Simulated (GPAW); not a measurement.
# GeSe (puckered monolayer (GeS type)): G0W0 on several meshes in GPAW

Wanted: mesh dependence and cost of G0W0 for GeSe (puckered monolayer (GeS type)).

Method: PBE and many-body steps on it, plane waves, in GPAW 26.7.0.

## Step 1: The structure

The cell holds 4 atoms: 2 Ge and 2 Se. Cell: a = 4.243 Å, b = 3.979 Å, c = 13.400 Å, α = 90.0°, β = 90.0°, γ = 90.0°. Vacuum lies along c.

As a file:

```xyz
4
Lattice="4.2429 0.0000 0.0000 0.0000 3.9785 0.0000 0.0000 0.0000 13.4000" Properties=species:S:1:pos:R:3
Ge    0.3844    0.0000    7.9060
Se    2.1612    1.9893    8.0087
Ge    2.5059    1.9893    5.4940
Se    0.0397    0.0000    5.3913
```

The structure was relaxed with PBE. The runs that relaxed it are not among those shown.

## Step 2: Empty states on the mesh, 4×6×1 mesh, 248 bands

This step: GPAW 26.7.0; DFT, PBE, plane waves, PAW.

The sums over transitions need many empty states on a uniform mesh; this step solves for them.

Input file run.py:

```python
import json
import numpy as np
from gpaw.mpi import world
from gpaw import GPAW

calc = GPAW('gs.gpw').fixed_density(kpts={'size': (4, 6, 1), 'gamma': True},
    nbands=289,
    convergence={'bands': 248},
    txt='nscf.txt')
calc.write('full.gpw', mode='all')
res = {}
kpts = calc.get_ibz_k_points()
res['kpts'] = kpts
res['eigenvalues'] = [calc.get_eigenvalues(kpt=k) for k in range(len(kpts))]
res['n_electrons'] = calc.get_number_of_electrons()

if world.rank == 0:
    with open('result.json', 'w') as f:
        json.dump(res, f, default=lambda x: x.tolist())
```

Started as:

```
mpirun -n 4 gpaw python run.py
```

Numbers of over 12 decimals in the logs are rounded to 6 here.

The log of the run:

```text
Diagonalizing LCAO Hamiltonian
Converting LCAO to pw mode
convergence criteria:
- Maximum integral of absolute [eigenst]ate change: 4e-08 eV^2 / valence electron
maximum number of iterations: 100

SCF iterations
|iter     |     time |      energy | eigst |  dens |
|iter:   1|  |             | +4.53 |       |
|iter:   2|  |             | +3.33 |       |
|iter:   3|  |             | +2.21 |       |
[...]
|iter:  14|  |             | -6.70 |       |
|iter:  15|  |             | -7.11 |       |
|iter:  16|  |             | -7.43c|       |
SCF steps: 16
  __  _  _
 | _ |_)|_||  |
 |__||  | ||/\| - 26.7.0

Input parameters:
  mode=PW(ecut=450.000000),
  convergence={'bands': 248},
  gpts=array([21, 20, 70]),
  kpts=MonkhorstPack(size=(4, 6, 1), gamma=True),
  maxiter=100,
  nbands=289,
  occupations=Occupations(name='fermi-dirac', width=0.001, fixmagmom=False),
  parallel={},
  xc=XC(name='PBE')
# Writing to full.gpw (mode='all')
  [... matrices ...]

timing:  # [seconds]
  Total: 0.099  # ━━━━━━━━━━━━━━━━━━━━━━━━━━━━━━━━━━━━━━━━━━━━━━━━━━━━━━━━━━━
```

Elapsed: 2.8 min, on 4 MPI ranks of Arm Neoverse V1, shared host; peak memory 1.3 GiB.

Numbers from this step:

```
gap                                                           : 1.855 eV
k of the valence top                                          : 0.5, 0, 0
k of the conduction bottom                                    : 0, 0.3333, 0
least direct gap                                              : 1.973 eV
k points computed                                             : 12
lowest point of the top converged band, above the valence top : 57.0561 eV
```

On this mesh the gap is 1.855 eV.

## Step 3: 4×6×1

Now the one-shot GW correction: screening in the RPA, then the self-energy of the levels asked for.

This step: G0W0 on PBE, plane waves, PAW.

Input file run.py:

```python
import json
import numpy as np
from gpaw.mpi import world
from gpaw.response.g0w0 import G0W0

gw = G0W0('full.gpw',
    filename='gw',
    kpts=[0, 2, 8],
    bands=(8, 12),
    ecut=36,
    nbands=110,
    truncation='2D',
    integrate_gamma='sphere',
    q0_correction=True,
    frequencies={'type': 'nonlinear', 'domega0': 0.15, 'omega2': 15.0},
    eta=0.1,
    nblocksmax=True)
gw.calculate()
res = {mode: {k: v for k, v in r.items() if k != 'sigma_eskwn'}
       for mode, r in gw.all_results.items()}

if world.rank == 0:
    with open('result.json', 'w') as f:
        json.dump(res, f, default=lambda x: x.tolist())
```

Started as:

```
mpirun -n 4 gpaw python run.py
```

The log of the run:

```text
Using integrator: PointIntegrator
NonLinearFrequencyDescriptor(from 0.000 to 47.511 eV, 138 points)
Nonperiodic BCs:  [False False  True]
Using integrator: PointIntegrator
NonLinearFrequencyDescriptor(from 0.000 to 47.511 eV, 138 points)
Nonperiodic BCs:  [False False  True]
Applying analytical 2D correction to W:
    Evaluating Gamma point contribution to W on a 25x19x1 grid
  ___  _ _ _
 |   || | | |
 | | || | | |
 |__ ||_____|
 |___|

BZ k-points: Symmetries present (total): 2

  [... matrices ...]
24 k-points: 4 x 6 x 1 Monkhorst-Pack grid + [1/8,1/12,0.000000]
12 k-points in the irreducible part of the Brillouin zone
       k-points in crystal coordinates                weights
   0:     0.00000000    0.00000000    0.00000000          1/24
   1:     0.00000000    0.16666667    0.00000000          2/24
   2:     0.00000000    0.33333333    0.00000000          2/24
   3:     0.00000000    0.50000000    0.00000000          1/24
   4:     0.25000000    0.00000000    0.00000000          2/24
   5:     0.25000000    0.16666667    0.00000000          4/24
   6:     0.25000000    0.33333333    0.00000000          4/24
   7:     0.25000000    0.50000000    0.00000000          2/24
   8:     0.50000000    0.00000000    0.00000000          1/24
   9:     0.50000000    0.16666667    0.00000000          2/24
          ...
  11:     0.50000000    0.50000000    0.00000000          1/24

Distributing spins, k-points and bands (1 x 3 x 4) over 1 process
Number of blocks: 4

Quasi particle states:
k-points (IBZ indices): [0, 2, 8]
Band range: (8, 12)
  [... matrices ...]
Computational parameters:
Plane wave cut-off: 36 eV
Number of bands: 110
Coulomb cutoff: 2D
Broadening: 0.1 eV

fxc modes: GW
Kernel: RPA
Using full-frequency real axis integration
Summing all q:

Calculating screened Coulomb potential
2D Coulomb truncation
NonLinearFrequencyDescriptor(from 0.000 to 47.511 eV, 138 points)
Removing empty qpoint cache files...

Calculating chi0 body with:
    Ground state adapter containing:
    Number of spins: 1
    Number of kpoints: 24
    Number of irreducible kpoints: 12
    Number of completely occupied states: 10
    Number of partially occupied states: 10
    Occupied states memory: 4.486083984375 M / cpu

    Linear response parametrization:
    q_c: [0.0, 1.3877787807814457e-17, 0.0]
    Number of frequency points: 138
    Planewave cutoff: 36.0
    Number of bands: 110
    Number of planewaves: 99
    Broadening (eta): 0.1
    comm.size: 4
    kncomm.size: 1
    blockcomm.size: 4

    Memory estimate of potentially large arrays:
        chi0_wGG: 5.159523 M / cpu
Integrating chi0 body.

Symmetries of q_c:
    Direct symmetries (Uq -> q): 2
    Indirect symmetries (TUq -> q): 2
In total 4 allowed symmetries.

  [... matrices ...]
12 groups of equivalent kpoints. 50.0% reduction.

Integral kind: spectral function
Integrating chi0 head and wings.

Symmetries of q_c:
    Direct symmetries (Uq -> q): 2
    Indirect symmetries (TUq -> q): 2
In total 4 allowed symmetries.

  [... matrices ...]
12 groups of equivalent kpoints. 50.0% reduction.

Integral kind: spectral function wings

Calculating chi0 body with:
    Ground state adapter containing:
    Number of spins: 1
    Number of kpoints: 24
    Number of irreducible kpoints: 12
    Number of completely occupied states: 10
    Number of partially occupied states: 10
    Occupied states memory: 4.486083984375 M / cpu

[... the further q-points ...]

Results:
f:      Occupation numbers
eps:     KS-eigenvalues [eV]
vxc:     KS vxc [eV]
exx:     Exact exchange [eV]
sigma:   Self-energies [eV]
dsigma:  Self-energy derivatives
Z:       Renormalization factors
qp:      QP-energies [eV]

k-point 0 (0): (0.000, 0.000, 0.000)                GW
band       f     eps     vxc     exx   sigma  dsigma       Z      qp
                                                                   GW
   8   1.000  -2.136 -13.577 -16.027   2.177  -0.428   0.700  -2.327
   9   1.000  -1.068 -14.586 -16.621   1.840  -0.374   0.728  -1.210
  10   0.000   1.341  -9.829  -6.273  -2.720  -0.336   0.748   1.967
  11   0.000   2.550 -10.728  -6.719  -3.185  -0.346   0.743   3.162

k-point 1 (2): (0.000, 0.333, 0.000)                GW
band       f     eps     vxc     exx   sigma  dsigma       Z      qp
                                                                   GW
   8   1.000  -1.442 -13.628 -15.413   1.559  -0.383   0.723  -1.606
   9   1.000  -0.847 -14.336 -15.626   1.266  -0.361   0.735  -0.865
[...]
k-point 2 (8): (0.500, 0.000, 0.000)                GW
band       f     eps     vxc     exx   sigma  dsigma       Z      qp
                                                                   GW
[...]
9   1.000  -0.729 -13.891 -14.448   0.613  -0.343   0.745  -0.686
  10   0.000   1.291 -13.439 -10.360  -2.020  -0.343   0.745   2.081
  11   0.000   1.291 -13.439 -10.360  -2.020  -0.343   0.745   2.081
```

Run time: 50 s. Hardware: 4 MPI ranks; peak memory 1.5 GiB.

Numbers from this step:

| Item | Value |
| --- | --- |
| G0W0 gap on the points computed | 2.540 eV |
| least direct G0W0 gap on the computed points | 2.719 eV |
| Z at the valence top | 0.7448 |
| Z at the conduction bottom | 0.7452 |
| starting gap on the mesh | 1.855 eV |
| k of the valence top | 0.5, 0, 0 |
| k of the conduction bottom | 0, 0.3333, 0 |

The gap on the mesh goes from 1.85 eV to 2.54 eV, a correction of +0.69 eV.

## Step 4: Empty states on the mesh, 4×4×1 mesh, 120 bands

This step: DFT, PBE, plane waves, PAW.

Input file run.py:

```python
import json
import numpy as np
from gpaw.mpi import world
from gpaw import GPAW

calc = GPAW('gs.gpw').fixed_density(kpts={'size': (4, 4, 1), 'gamma': True},
    nbands=140,
    convergence={'bands': 120},
    txt='nscf.txt')
calc.write('full.gpw', mode='all')
res = {}
kpts = calc.get_ibz_k_points()
res['kpts'] = kpts
res['eigenvalues'] = [calc.get_eigenvalues(kpt=k) for k in range(len(kpts))]
res['n_electrons'] = calc.get_number_of_electrons()

if world.rank == 0:
    with open('result.json', 'w') as f:
        json.dump(res, f, default=lambda x: x.tolist())
```

Started as:

```
mpirun -n 4 gpaw python run.py
```

The log of the run:

```text
Diagonalizing LCAO Hamiltonian
Converting LCAO to pw mode
convergence criteria:
- Maximum integral of absolute [eigenst]ate change: 4e-08 eV^2 / valence electron
maximum number of iterations: 100

SCF iterations
|iter     |     time |      energy | eigst |  dens |
|iter:   1|  |             | +4.13 |       |
|iter:   2|  |             | +2.85 |       |
|iter:   3|  |             | +1.71 |       |
[...]
|iter:  12|  |             | -6.29 |       |
|iter:  13|  |             | -6.83 |       |
|iter:  14|  |             | -7.47c|       |
SCF steps: 14
  __  _  _
 | _ |_)|_||  |
 |__||  | ||/\| - 26.7.0

Input parameters:
  mode=PW(ecut=450.000000),
  convergence={'bands': 120},
  gpts=array([21, 20, 70]),
  kpts=MonkhorstPack(size=(4, 4, 1), gamma=True),
  maxiter=100,
  nbands=140,
  occupations=Occupations(name='fermi-dirac', width=0.001, fixmagmom=False),
  parallel={},
  xc=XC(name='PBE')
# Writing to full.gpw (mode='all')
  [... matrices ...]

timing:  # [seconds]
  Total: 0.079  # ━━━━━━━━━━━━━━━━━━━━━━━━━━━━━━━━━━━━━━━━━━━━━━━━━━━━━━━━━━━
```

It took 47 s on 4 MPI ranks; peak memory 0.87 GiB; 3.1 min of CPU time.

This step gave:

| Quantity | Value |
| --- | --- |
| gap | 1.893 eV |
| k of the valence top | 0.5, 0, 0 |
| k of the conduction bottom | 0, 0.5, 0 |
| least direct gap | 2.020 eV |
| k points computed | 9 |
| lowest point of the top converged band, above the valence top | 33.36 eV |

On this mesh the gap is 1.893 eV.

## Step 5: 4×4×1

This step: G0W0 on PBE, plane waves, PAW.

Input file run.py:

```python
import json
import numpy as np
from gpaw.mpi import world
from gpaw.response.g0w0 import G0W0

gw = G0W0('full.gpw',
    filename='gw',
    kpts=[0, 2, 6],
    bands=(8, 12),
    ecut=36,
    nbands=110,
    truncation='2D',
    integrate_gamma='sphere',
    q0_correction=True,
    frequencies={'type': 'nonlinear', 'domega0': 0.15, 'omega2': 15.0},
    eta=0.1,
    nblocksmax=True)
gw.calculate()
res = {mode: {k: v for k, v in r.items() if k != 'sigma_eskwn'}
       for mode, r in gw.all_results.items()}

if world.rank == 0:
    with open('result.json', 'w') as f:
        json.dump(res, f, default=lambda x: x.tolist())
```

Started as:

```
mpirun -n 4 gpaw python run.py
```

The log of the run:

```text
Using integrator: PointIntegrator
NonLinearFrequencyDescriptor(from 0.000 to 47.511 eV, 138 points)
Nonperiodic BCs:  [False False  True]
Using integrator: PointIntegrator
NonLinearFrequencyDescriptor(from 0.000 to 47.511 eV, 138 points)
Nonperiodic BCs:  [False False  True]
Applying analytical 2D correction to W:
    Evaluating Gamma point contribution to W on a 25x27x1 grid
  ___  _ _ _
 |   || | | |
 | | || | | |
 |__ ||_____|
 |___|

BZ k-points: Symmetries present (total): 2

  [... matrices ...]
16 k-points: 4 x 4 x 1 Monkhorst-Pack grid + [1/8,1/8,0.000000]
9 k-points in the irreducible part of the Brillouin zone
       k-points in crystal coordinates                weights
   0:     0.00000000    0.00000000    0.00000000          1/16
   1:     0.00000000    0.25000000    0.00000000          2/16
   2:     0.00000000    0.50000000    0.00000000          1/16
[...]
7:     0.50000000    0.25000000    0.00000000          2/16
   8:     0.50000000    0.50000000    0.00000000          1/16

Distributing spins, k-points and bands (1 x 3 x 4) over 1 process
Number of blocks: 4

Quasi particle states:
k-points (IBZ indices): [0, 2, 6]
Band range: (8, 12)
  [... matrices ...]
Computational parameters:
Plane wave cut-off: 36 eV
Number of bands: 110
Coulomb cutoff: 2D
Broadening: 0.1 eV

fxc modes: GW
Kernel: RPA
Using full-frequency real axis integration
Summing all q:

Calculating screened Coulomb potential
2D Coulomb truncation
NonLinearFrequencyDescriptor(from 0.000 to 47.511 eV, 138 points)
Removing empty qpoint cache files...

Calculating chi0 body with:
    Ground state adapter containing:
    Number of spins: 1
    Number of kpoints: 16
    Number of irreducible kpoints: 9
    Number of completely occupied states: 10
[...]
blockcomm.size: 4

    Memory estimate of potentially large arrays:
        chi0_wGG: 5.159523 M / cpu
Integrating chi0 body.

Symmetries of q_c:
    Direct symmetries (Uq -> q): 2
    Indirect symmetries (TUq -> q): 2
In total 4 allowed symmetries.

  [... matrices ...]
9 groups of equivalent kpoints. 43.75% reduction.

Integral kind: spectral function
Integrating chi0 head and wings.

Symmetries of q_c:
    Direct symmetries (Uq -> q): 2
    Indirect symmetries (TUq -> q): 2
In total 4 allowed symmetries.

  [... matrices ...]
9 groups of equivalent kpoints. 43.75% reduction.

Integral kind: spectral function wings

Calculating chi0 body with:
    Ground state adapter containing:
    Number of spins: 1
    Number of kpoints: 16
    Number of irreducible kpoints: 9
    Number of completely occupied states: 10
    Number of partially occupied states: 10
    Occupied states memory: 4.486083984375 M / cpu

[... the further q-points ...]

Results:
f:      Occupation numbers
eps:     KS-eigenvalues [eV]
vxc:     KS vxc [eV]
exx:     Exact exchange [eV]
sigma:   Self-energies [eV]
dsigma:  Self-energy derivatives
Z:       Renormalization factors
qp:      QP-energies [eV]

k-point 0 (0): (0.000, 0.000, 0.000)                GW
band       f     eps     vxc     exx   sigma  dsigma       Z      qp
                                                                   GW
   8   1.000  -2.136 -13.577 -16.040   2.161  -0.425   0.702  -2.348
   9   1.000  -1.068 -14.586 -16.616   1.810  -0.372   0.729  -1.228
  10   0.000   1.341  -9.829  -6.271  -2.712  -0.350   0.741   1.967
[...]
k-point 1 (2): (0.000, 0.500, 0.000)                GW
band       f     eps     vxc     exx   sigma  dsigma       Z      qp
                                                                   GW
[...]
k-point 2 (6): (0.500, 0.000, 0.000)                GW
band       f     eps     vxc     exx   sigma  dsigma       Z      qp
                                                                   GW
[...]
10   0.000   1.291 -13.439 -10.312  -2.063  -0.349   0.741   2.080
  11   0.000   1.291 -13.439 -10.312  -2.063  -0.349   0.741   2.080
```

Run time: 29 s. Hardware: 4 MPI ranks; peak memory 1.3 GiB.

This step gave:

```
G0W0 gap on the points computed              : 2.608 eV
least direct G0W0 gap on the computed points : 2.777 eV
Z at the valence top                         : 0.7418
Z at the conduction bottom                   : 0.7364
starting gap on the mesh                     : 1.893 eV
k of the valence top                         : 0.5, 0, 0
k of the conduction bottom                   : 0, 0.5, 0
```

Against G0W0 in GPAW (4×6×1 mesh, 110 bands, screening to 36 eV, full frequency, Hilbert transform), the gap moves by +0.068 eV.

## Step 6: Side by side

Times are wall times on 4 MPI ranks of Arm Neoverse V1, shared host, good to a factor of about two.

| run | mesh | bands | screening cutoff (eV) | DFT gap (eV) | gap on the mesh (eV) | direct (eV) | time |
| --- | --- | --- | --- | --- | --- | --- | --- |
| 4×6×1 | 4×6×1 | 110 | 36 | 1.855 | 2.540 | 2.719 | 50 s |
| 4×4×1 | 4×4×1 | 110 | 36 | 1.893 | 2.608 | 2.777 | 29 s |

## Step 7: What came out

| Property | Result |
| --- | --- |
| 4×6×1 | 2.540 eV |
| 4×4×1 | 2.608 eV |
| known limits | not at the basis limit; no spin-orbit coupling |

In words: 4×4×1: +0.068 eV against 4×6×1, +0.038 eV of it in the start. Bands and cutoff are finite, so the gap is not at the basis limit. The miss can reach some tenths of an eV and take either sign; the mesh is an error of its own. These stock PAW sets were not made for GW; the filled d or f shell of Ge and Se lies in the frozen core, which bears on start and correction. In the G0W0 runs levels were corrected at 3 k points alone, so a gap called «on the mesh» is the least over those, and an edge elsewhere would be missed. A denser mesh or path gives a starting gap of 1.19 eV: the GW mesh misses a band edge, so its gaps are not the fundamental one. Mesh or cutoff lie under what a gap needs, so these runs test behaviour and cost; their gaps are not to be quoted. The many-body steps are scalar-relativistic: spin-orbit coupling is not in them.

[Paths, hosts, dates, memory and timing lines, banners, echoed tables and standing remarks are left out of the program output.]

[Logs are printed without paths, hosts, clocks, repeated set-up lines and the standing remarks that a program may print on its own settings, such as how far it seeks lower states.]

[Runs of the session that timed out or met a known fault of the program may be left out.]

[Hosts, paths, dates, database ids (printed as entryN), source tags and the programs' standing remarks are cut or masked in the printed files.]
